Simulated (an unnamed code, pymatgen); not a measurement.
**Powder pattern of Y₂Si₂B**

Space group Immm (no. 71), a = 3.4517 Å, b = 5.8464 Å, c = 8.8643 Å.

```csv
site,atom,x,y,z
4j,Y,0,1/2,0.2106
4h,Si,1/2,0.7669,0
2a,B,0,0,0
```

The structure is made up (other elements in a known structure type) and was relaxed with DFT (r2SCAN) in that symmetry; it need not be stable.

Q: Which lines appear with neutrons of λ = 1 Å (absorption by B left out) between 2° and 40°, and how strong are they (lines of intensity 0.1 or more; isotropic B of 1.04 Å² (Y), 1.47 Å² (Si) and 1.34 Å² (B))?

| 2θ (°) | d (Å) | I | hkl |
| --- | --- | --- | --- |
| 11.760 | 4.8805 | 3.5 | 011 |
| 17.886 | 3.2164 | 0.2 | 101 |
| 19.369 | 2.9723 | 28.2 | 110 |
| 19.697 | 2.9232 | 17.9 | 020 |
| 21.859 | 2.6371 | 48.9 | 013 |
| 23.372 | 2.4686 | 100.0 | 112 |
| 23.647 | 2.4403 | 40.3 | 022 |
| 25.741 | 2.2447 | 22.6 | 103 |
| 26.079 | 2.2161 | 29.2 | 004 |
| 26.727 | 2.1633 | 66.7 | 121 |
| 30.460 | 1.9034 | 0.1 | 031 |
| 32.621 | 1.7803 | 1.0 | 123 |
| 32.691 | 1.7766 | 2.6 | 114 |
| 32.894 | 1.7660 | 2.5 | 024 |
| 33.682 | 1.7258 | 29.0 | 200 |
| 34.271 | 1.6970 | 4.2 | 130 |
| 34.280 | 1.6966 | 5.1 | 015 |
| 35.792 | 1.6271 | 0.6 | 211 |
| 35.799 | 1.6268 | 10.7 | 033 |
| 36.781 | 1.5848 | 52.5 | 132 |
| 36.970 | 1.5770 | 8.1 | 105 |
| 39.320 | 1.4862 | 8.3 | 220 |
| 39.563 | 1.4774 | 3.4 | 006 |

The strongest lines are 112 at 23.37°, 121 at 26.73° and 132 at 36.78°. Calculated with pymatgen: kinematic powder neutron diffraction, constant wavelength, bound coherent scattering lengths of natural elements, Lorentz factor 1/(sin² θ cos θ), nuclear scattering alone.

Intensity goes as |F|² × multiplicity × Lorentz factor, with F = Σ b exp(−B s²) × Σ exp 2πi(hx + ky + lz) over the elements, s = sin θ/λ (b in fm):

| hkl | s (Å⁻¹) | Y: b·T × phase sum | Si: b·T × phase sum | B: b·T × phase sum | abs F | m | L | I |
| --- | --- | --- | --- | --- | --- | --- | --- | --- |
| 112 | 0.203 | 7.43 × (3.52) | 3.91 × (-0.42) | 5.02 × (2.00) | 34.5 | 8 | 24.9 | 100.0 |
| 123 | 0.281 | 7.14 × (-2.71) | 3.69 × (3.91) | 4.77 × (2.00) | 4.7 | 8 | 13.2 | 1.0 |
| 103 | 0.223 | 7.36 × (-2.71) | 3.86 × (-4.00) | 4.96 × (2.00) | 25.4 | 4 | 20.7 | 22.5 |

For 112, |F| is 62 % of what all atoms in phase would give; for 123 it is 9 %.

Measured cost of the runs behind these results (Y2Si2B), all on 4 threads of Arm Neoverse V1, shared host:

| program | run | level | atoms | k-mesh | cutoff | wall time |
| --- | --- | --- | --- | --- | --- | --- |
| pymatgen | neutron powder pattern | – | – | – | – | 1.5 s |
| unnamed code | cell relaxation | r2SCAN | 5 | 8×8×8 | 500 eV | 70 s |

[Logs are printed without paths, hosts, clocks, repeated set-up lines and the standing remarks that a program may print on its own settings, such as how far it seeks lower states.]

[A formula made up here can match a known compound.]
